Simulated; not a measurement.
## How many bands does the GW gap of ZrSe2/ZrSe2 (1T bilayer) need?

Aim: see how the G0W0 gap of ZrSe2/ZrSe2 (1T bilayer) on PBE moves with empty bands and screening cutoff, and what each rung costs.

Program: an electronic-structure code. Level of theory: G0W0 on PBE, plane waves, PAW; PAW set soft_1. Results are calculated unless marked as measured.

## 1. The structure

The cell holds 6 atoms: 2 Zr and 4 Se. Its edges and angles: a = 3.758 Å, b = 3.758 Å, c = 42.800 Å, α = 90.0°, β = 90.0°, γ = 120.0°. Regions: layer 1 (ZrSe2), 3 atoms (1 Zr and 2 Se); layer 2 (ZrSe2), 3 atoms (1 Zr and 2 Se). Vacuum lies along c.

The structure was relaxed with PBE-D3(BJ). The runs that relaxed it are not among those shown. The Coulomb interaction is cut off across the vacuum.

## 2. 312 empty bands, screening to 41 eV

G0W0 replaces the xc potential by the self-energy, built once from these orbitals. Only a window of levels is corrected, while the sums run over the empty bands that the input names. This step takes PAW set soft_1 files.

File input.yaml:

```yaml
crystal:
  lattice:
    - [3.7578087134, 0.0, 0.0]
    - [-1.8789043567, 3.2543578084, 0.0]
    - [0.0, 0.0, 42.8]
  atoms:
    - { symbol: Zr, position: [0.0, 0.0, 0.4226033834] }
    - { symbol: Se, position: [0.3333333333, 0.6666666667, 0.4596277667] }
    - { symbol: Se, position: [0.6666666667, 0.3333333333, 0.3854074656] }
    - { symbol: Zr, position: [0.6666666667, 0.3333333333, 0.5773966166] }
    - { symbol: Se, position: [0.0, 0.0, 0.6145925344] }
    - { symbol: Se, position: [0.3333333333, 0.6666666667, 0.5403722333] }
  periodic: [true, true, false]
kpoints:
  mp_grid: { grid: [6, 6, 1] }
hamiltonian:
  xc: pbe
  pseudopotentials: { kind: paw, paw: { folder: soft_1 } }
scf:
  occupations: { method: fixed }
gw:
  n_empty_bands: 312
  ecut_chi: 41
  qp_bands: [v2, c2]
  qp_kpoints: band_edges
  screening: { model: contour_deformation }
```

Started as:

```
$ dft run input.yaml --threads 4 --pin off --max-ram 17510MiB --backend cpu --events-out ev --progress --plain --runs-dir out
```

Numbers of over 12 decimals in the logs are rounded to 6 here.

What it wrote:

```text
Engine: dft, aarch64-unknown-linux-gnu
Pseudopotentials: kind: paw
Pseudopotential: Zr, paw, valence charge 12, recommended cutoff 420 eV (normal), soft_1/Zr.paw
Pseudopotential: Se, paw, valence charge 16, recommended cutoff 420 eV (normal), soft_1/Se.paw
Functional definition: PBE
  parameter kappa = 0.804
  parameter beta = 0.066725
  exchange = pbe_x(kappa = kappa, mu = beta*pi^2/3)
  correlation = pbe_c(beta = beta)
Crystal: 6 atoms, lattice volume = 523.412 Å³
Basis set: ecut = 420 eV, 10283 PW (Γ)
Bands: 53, of which v1, the nominal top of the filled ones, is band 44 counted from 1 (43 counted from 0)
Symmetry: 12 space group operations
Space group: P-3m1 (ITA 164), of the structure as read, at distance tolerance 8.1e-5 Å
k-points: 7 of 36
Non-local potential: Zr, projectors of the file, l = 0: 3, l = 1: 2, l = 2: 2, l = 3: 1
Non-local potential: Se, projectors of the file, l = 0: 2, l = 1: 2, l = 2: 3, l = 3: 1
PAW form: soft (Blöchl's): semilocal exchange-correlation on the pseudo side does not see the compensation charge
PAW one-centre angular grid: Zr, 590 points (default); XC on 64 Gauss nodes
PAW one-centre angular grid: Se, 590 points (default); XC on 64 Gauss nodes
Initial density: superposition of atomic densities (neutral atoms: chi_scale 0, normalization atom)
Initial wavefunctions: pseudopotential atomic-orbital guess
Functional: x = pbe(κ = 0.804, μ = 0.219515), c = pbe(β = 0.066725)
SCF iter   1: F=—  HF=-30253.073051 eV  |F-HF|=—  |Δ(HF+E_count)|=         —  Δρ=2.05e-2  dr2=3.38e0  ethr=3.10e-3  ⟨swp⟩=6.7  Hψ=1380  notcnv=0  defer=47
preconditioner: auto → Resta (q_TF=auto, 2.027 Å⁻¹)  ε∞=2.3  [insulator: Δε(μ)=0.881 eV  Ē_g=8.210 eV  n_scr=80 (ndim 8)  ℏωp=9.2 eV  f_vac=0.685  ε∞_Penn≈2.3  vacuum switching on, ρ_ref=4.9e-3 e/Å³]
SCF iter   2: F=—  HF=-30252.210817 eV  |F-HF|=—  |Δ(HF+E_count)|=   8.62e-1  Δρ=8.73e-3  dr2=6.24e-1  ethr=3.10e-3  ⟨swp⟩=3.9  Hψ=747  notcnv=0  defer=46
SCF iter   3: F=—  HF=-30252.141813 eV  |F-HF|=—  |Δ(HF+E_count)|=   6.90e-2  Δρ=5.20e-3  dr2=2.12e-1  ethr=7.09e-4  ⟨swp⟩=3.1  Hψ=602  notcnv=0  defer=47
SCF iter   4: F=—  HF=-30252.121095 eV  |F-HF|=—  |Δ(HF+E_count)|=   2.07e-2  Δρ=1.85e-3  dr2=3.19e-2  ethr=2.40e-4  ⟨swp⟩=3.6  Hψ=607  notcnv=0  defer=47
SCF iter   5: F=—  HF=-30252.127768 eV  |F-HF|=—  |Δ(HF+E_count)|=   6.67e-3  Δρ=1.11e-3  dr2=6.91e-2  ethr=3.62e-5  ⟨swp⟩=4.0  Hψ=624  notcnv=0  defer=47
SCF iter   6: F=—  HF=-30252.121546 eV  |F-HF|=—  |Δ(HF+E_count)|=   6.22e-3  Δρ=2.56e-4  dr2=4.22e-4  ethr=3.62e-5  ⟨swp⟩=3.3  Hψ=549  notcnv=0  defer=47
SCF iter   7: F=—  HF=-30252.121662 eV  |F-HF|=—  |Δ(HF+E_count)|=   1.16e-4  Δρ=1.14e-4  dr2=8.90e-5  ethr=4.80e-7  ⟨swp⟩=3.9  Hψ=778  notcnv=0  defer=47
SCF iter   8: F=—  HF=-30252.121710 eV  |F-HF|=—  |Δ(HF+E_count)|=   4.88e-5  Δρ=2.19e-5  dr2=5.25e-6  ethr=1.01e-7  ⟨swp⟩=2.9  Hψ=525  notcnv=0  defer=47
SCF iter   9: F=—  HF=-30252.121712 eV  |F-HF|=—  |Δ(HF+E_count)|=   1.56e-6  Δρ=7.33e-6  dr2=3.91e-7  ethr=5.97e-9  ⟨swp⟩=3.1  Hψ=599  notcnv=0  defer=47
SCF iter  10: F=-30252.121712 eV  HF=-30252.121712 eV  |F-HF|=2.46e-9  |Δ(HF+E_count)|=   3.66e-7  Δρ=2.08e-6  dr2=3.06e-8  ethr=1.14e-10  ⟨swp⟩=20.3  Hψ=1987  notcnv=0
SCF 1 converged in 10 iterations: F = -30252.121712 eV  dr2 = 3.06e-8
  greatest PAW one-centre occupation: 1.000 electrons in one spin orbital (limit 2), on the Se atom at site 5 (counted from 0), in its partial waves of l = 2
NSCF: frozen V_eff on 7 k-points
G₀W₀ screening: q 1/7
[... further progress lines ...]
SCF converged after 10 iterations
Free energy (F): -30252.121712 eV
Harris-Foulkes:  -30252.121712 eV  (|F-HF|=2.46e-9)
Internal energy: -30252.121712 eV  (E = F + TS)
E sigma→0 (E₀):  -30252.121712 eV
Fermi energy:    -5.524912 eV
--- Per-component energies (eV) ---
  E_band       = -3048.026098
  E_kinetic    = 1075.171101
  E_local      = -387768.579828  (includes V_loc(G=0)·N_el)
  E_nonlocal   = -1272.453547
  E_hartree    = 193293.361683
  E_xc         = -652.004015
  E_vxc        = -729.747188  (∫ρ·V_xc dr)
  E_paw        = -14446.551373  (= ΣΔE_a)
  E_vpaw       = -939.142076  (= ΣTr[D̂ρ^β])
  E_aug_tail   = -0.001556  (compensation charges beyond the density's cutoff)
  E_ewald      = 179518.935821
  E_smearing   = -0.000000  (= −TS)
  E_closure    = -0.000000  (closes the sum)
  Σ components = -30252.121712   (vs F -30252.121712, Δ=0.00e0)
--- Band table (eV; the first three rows and the last of 7) ---
  k-point 0: bands = [... 40 lower, -5.6125, -5.6125, -5.5249, -5.5249, -4.4607, -4.4607, -4.4601, -4.4601, ... 5 higher]
  k-point 1: bands = [... 40 lower, -6.6756, -6.2809, -6.2146, -5.9760, -4.5481, -4.4883, -3.7191, -3.6858, ... 5 higher]
  k-point 2: bands = [... 40 lower, -7.0188, -6.6839, -6.6107, -6.5272, -5.0397, -4.9003, -3.1216, -3.0936, ... 5 higher]
  k-point 6: bands = [... 40 lower, -7.7377, -7.6130, -7.6130, -7.2797, -3.6734, -3.6734, -3.2765, -3.1507, ... 5 higher]
--- G₀W₀: contour deformation, 8 samples at zero and on the imaginary axis and 2 off it, 36 q-points, 312 empty bands' worth ---
  eigenvalues of the whole cell's RPA ε∞ on this k-mesh (on a slab, of 1 + 4πα/V) = 1.2508, 7.5559, 7.5559; static W/v taken at q = 0 is 0.292667
  bands read: the sum over 356 bands ends inside a degenerate multiplet in 1 slot, whose members it reads at an even weight; the widest, k=0: bands 356 to 357 (counted from 1) at 1/2 each
  gw.qp_kpoints: band_edges: 4 of 7 stored k-points solved, in 1 pass; an edge of the gap read off the rows below is read off those points alone
    valence top: of the k-points left out ik 4 came nearest to being solved in a further pass, in band 44 (counted from 1, as in the quasiparticle table): it holds the edge there only if its correction is more favourable than any solved in that band by at least 0.661 eV; those differ by 0.135 eV
    conduction bottom: of the k-points left out ik 5 came nearest to being solved in a further pass, in band 45 (counted from 1, as in the quasiparticle table): it holds the edge there only if its correction is more favourable than any solved in that band by at least 0.862 eV; those differ by 0.157 eV
    ik  band        ε_KS         Σx   Σc(E_QP)       V_xc       Z   E_QP_lin       E_QP  E_QP is
     0    43     -5.5249   -17.4823     1.7406   -15.7508  0.7137    -5.5158    -5.5158  root
     0    44     -5.5249   -17.4823     1.7406   -15.7508  0.7137    -5.5158    -5.5158  root
     0    45     -4.4607   -10.5606    -4.6260   -15.9470  0.6927    -3.6521    -3.7003  root
     0    46     -4.4607   -10.5606    -4.6260   -15.9470  0.6927    -3.6521    -3.7003  root
     1    43     -6.2146   -16.7876     1.5081   -15.2819  0.7037    -6.2123    -6.2123  root
     1    44     -5.9760   -16.9624     1.9559   -14.9473  0.7066    -6.0353    -6.0351  root
     1    45     -4.5481   -10.3271    -4.3431   -15.3596  0.6952    -3.8234    -3.8587  root
     1    46     -4.4883   -10.3934    -4.3671   -15.4595  0.6942    -3.7518    -3.7892  root
     2    43     -6.6107   -17.1701     2.0163   -15.0644  0.6971    -6.7006    -6.7001  root
     2    44     -6.5272   -17.1153     2.0999   -14.9471  0.6944    -6.5958    -6.5955  root
     2    45     -5.0397    -9.9525    -4.0138   -14.5861  0.7041    -4.3947    -4.4200  root
     2    46     -4.9003   -10.2118    -4.0129   -14.8647  0.7005    -4.2314    -4.2602  root
     3    43     -6.6724   -17.3727     2.2797   -14.9557  0.6962    -6.8108    -6.8098  root
     3    44     -6.5858   -17.4445     2.2458   -15.0729  0.6994    -6.7127    -6.7117  root
     3    45     -5.2365   -10.0755    -3.8332   -14.5117  0.7055    -4.6118    -4.6334  root
     3    46     -5.0693   -10.4597    -3.8153   -14.9057  0.7021    -4.4113    -4.4386  root
```

Run time: 2.8 min. Hardware: 4 threads of Arm Neoverse V1, shared host; peak memory 2.8 GiB; 11 min of CPU time.

In the SCF lines HF is the Harris–Foulkes energy and dr2 the Hartree energy of the density residual, in eV; the loop may stop once dr2 is under the threshold and the program's other checks hold. Hψ counts applications of the Hamiltonian.

Numbers from this step:

```
bands summed                                 : 356
plane waves in the screening matrix          : 267
q-points in the mesh                         : 36
G0W0 gap on the mesh                         : 0.8824 eV
k of the valence top                         : 0, 0, 0
k of the conduction bottom                   : 0, -0.5, 0
starting gap on the mesh                     : 0.2884 eV
Z at the valence top                         : 0.7137
Z at the conduction bottom                   : 0.7055
least direct G0W0 gap on the computed points : 1.816 eV
```

The gap on the mesh goes from 0.29 eV to 0.88 eV, a correction of +0.59 eV. Between the two edge states, bare exchange in place of the xc potential would open the gap by 6.17 eV, and correlation takes back 5.57 eV.

## 3. 771 empty bands, screening to 75 eV

Another rung: the empty bands reach about as high as the screening cutoff, so the two stay in balance.

input.yaml: that of step 2 with these lines changed.

```diff
@@ -20,5 +20,6 @@
   occupations: { method: fixed }
+  convergence: { dr2_threshold: 1.0e-10 }
 gw:
-  n_empty_bands: 312
-  ecut_chi: 41
+  n_empty_bands: 771
+  ecut_chi: 75.0
   qp_bands: [v2, c2]
```

What it wrote:

```text
[...]
Crystal: 6 atoms, lattice volume = 523.412 Å³
Basis set: ecut = 420 eV, 10283 PW (Γ)
Bands: 53, of which v1, the nominal top of the filled ones, is band 44 counted from 1 (43 counted from 0)
[... 1 set-up line as in the run before ...]
[...]
k-points: 7 of 36
[...]
SCF iter   1: F=—  HF=-30253.073051 eV  |F-HF|=—  |Δ(HF+E_count)|=         —  Δρ=2.05e-2  dr2=3.38e0  ethr=3.10e-3  ⟨swp⟩=6.7  Hψ=1380  notcnv=0  defer=47
[...]
SCF iter  12: F=-30252.121712 eV  HF=-30252.121712 eV  |F-HF|=1.16e-10  |Δ(HF+E_count)|=   1.62e-9  Δρ=1.27e-7  dr2=9.21e-11  ethr=1.00e-12  ⟨swp⟩=19.3  Hψ=2258  notcnv=0
SCF 1 converged in 12 iterations: F = -30252.121712 eV  dr2 = 9.21e-11
[...]
NSCF: frozen V_eff on 7 k-points
G₀W₀ screening: q 1/7
[... further progress lines ...]
SCF converged after 12 iterations
Free energy (F): -30252.121712 eV
[...]
Internal energy: -30252.121712 eV  (E = F + TS)
E sigma→0 (E₀):  -30252.121712 eV
Fermi energy:    -5.524822 eV
[...]
--- Band table (eV; the first three rows and the last of 7) ---
  k-point 0: bands = [... 40 lower, -5.6124, -5.6124, -5.5248, -5.5248, -4.4606, -4.4606, -4.4600, -4.4600, ... 5 higher]
  k-point 1: bands = [... 40 lower, -6.6756, -6.2808, -6.2146, -5.9759, -4.5480, -4.4882, -3.7190, -3.6857, ... 5 higher]
  k-point 2: bands = [... 40 lower, -7.0188, -6.6838, -6.6106, -6.5272, -5.0396, -4.9002, -3.1215, -3.0935, ... 5 higher]
  k-point 6: bands = [... 40 lower, -7.7376, -7.6129, -7.6129, -7.2797, -3.6733, -3.6733, -3.2764, -3.1506, ... 5 higher]
[...]
0    43     -5.5248   -17.4822     1.4379   -15.7508  0.7068    -5.8226    -5.8183  root
     0    44     -5.5248   -17.4822     1.4379   -15.7508  0.7068    -5.8226    -5.8183  root
     0    45     -4.4606   -10.5606    -4.8526   -15.9470  0.6872    -3.9079    -3.9268  root
     0    46     -4.4606   -10.5606    -4.8526   -15.9470  0.6872    -3.9079    -3.9268  root
     1    43     -6.2146   -16.7876     1.2367   -15.2818  0.6974    -6.4874    -6.4836  root
     1    44     -5.9759   -16.9623     1.6858   -14.9472  0.6996    -6.3109    -6.3051  root
     1    45     -4.5480   -10.3271    -4.5654   -15.3596  0.6901    -4.0676    -4.0809  root
     1    46     -4.4882   -10.3934    -4.5917   -15.4595  0.6890    -3.9995    -4.0137  root
[...]
3    43     -6.6723   -17.3727     2.0235   -14.9556  0.6898    -7.0756    -7.0660  root
     3    44     -6.5857   -17.4445     1.9837   -15.0728  0.6930    -6.9828    -6.9737  root
     3    45     -5.2364   -10.0754    -4.0418   -14.5117  0.7008    -4.8338    -4.8419  root
     3    46     -5.0692   -10.4597    -4.0312   -14.9057  0.6971    -4.6444    -4.6543  root
```

Elapsed: 16 min, on 4 threads; peak memory 7 GiB.

Numbers from this step:

```
bands summed                                 : 815
plane waves in the screening matrix          : 799
q-points in the mesh                         : 36
G0W0 gap on the mesh                         : 0.9763 eV
k of the valence top                         : 0, 0, 0
k of the conduction bottom                   : 0, -0.5, 0
starting gap on the mesh                     : 0.2884 eV
Z at the valence top                         : 0.7068
Z at the conduction bottom                   : 0.7008
least direct G0W0 gap on the computed points : 1.891 eV
```

Against the run with 6×6×1 mesh, 312 empty bands, screening to 41 eV, PAW set soft_1 files, the gap moves by +0.09 eV.

## 4. The runs together

Times are wall times on 4 threads of Arm Neoverse V1, shared host, good to a factor of about two.

```tsv
mesh	files	frequency	bands summed	cutoff (eV)	start (eV)	G0W0 (eV)	time	host memory (GiB)
6×6×1	PAW set soft_1	contour deformation	356	41	0.288	0.882	2.8 min	2.8
6×6×1	PAW set soft_1	contour deformation	815	75	0.288	0.976	16 min	7.0
```

The parts of the quasiparticle energy at the two band edges (eV; QP = start + Σx + Σc − Vxc):

```tsv
run	edge	start	Σx	Σc	Vxc	Z	QP
356 bands	valence top	-5.52	-17.48	1.74	-15.75	0.71	-5.52
356 bands	conduction bottom	-5.24	-10.08	-3.83	-14.51	0.71	-4.63
815 bands	valence top	-5.52	-17.48	1.44	-15.75	0.71	-5.82
815 bands	conduction bottom	-5.24	-10.08	-4.04	-14.51	0.70	-4.84
```

## 5. What came out

| Property | Result |
| --- | --- |
| 356 bands, 41 eV | 0.882 eV |
| 815 bands, 75 eV | 0.976 eV |
| estimated limit in bands and cutoff | 1.05 eV |
| mesh and start | 6×6×1, PBE |

**Reading.** A line in one over the bands through the two rungs gives 1.05 eV, +0.07 eV from the top rung; with two points alone it is an unchecked estimate. The rungs stand 0.17 eV (356 bands) and 0.07 eV (815 bands) from it. From 356 to 815 bands the gap moves by +0.09 eV while the time grows 5.6-fold. Σc changes by −0.30 eV at the valence top and −0.21 eV at the conduction bottom, so the levels themselves move more than the gap between them. The mesh in the plane is coarse for a sheet; gap and any exciton binding can still move on denser ones. The many-body steps are scalar-relativistic: spin-orbit coupling is not in them.

[Paths, hosts, dates, memory and timing lines, banners, echoed tables and standing remarks are left out of the program output.]

[Logs are printed without paths, hosts, clocks, repeated set-up lines and the standing remarks that a program may print on its own settings, such as how far it seeks lower states.]

[Runs of the session that timed out or met a known fault of the program may be left out.]

[Cells called generated may have been cut or substituted from an entry of the Crystallography Open Database or the Materials Project.]

[Hosts, paths, dates, database ids (printed as entryN), source tags and the programs' standing remarks are cut or masked in the printed files.]
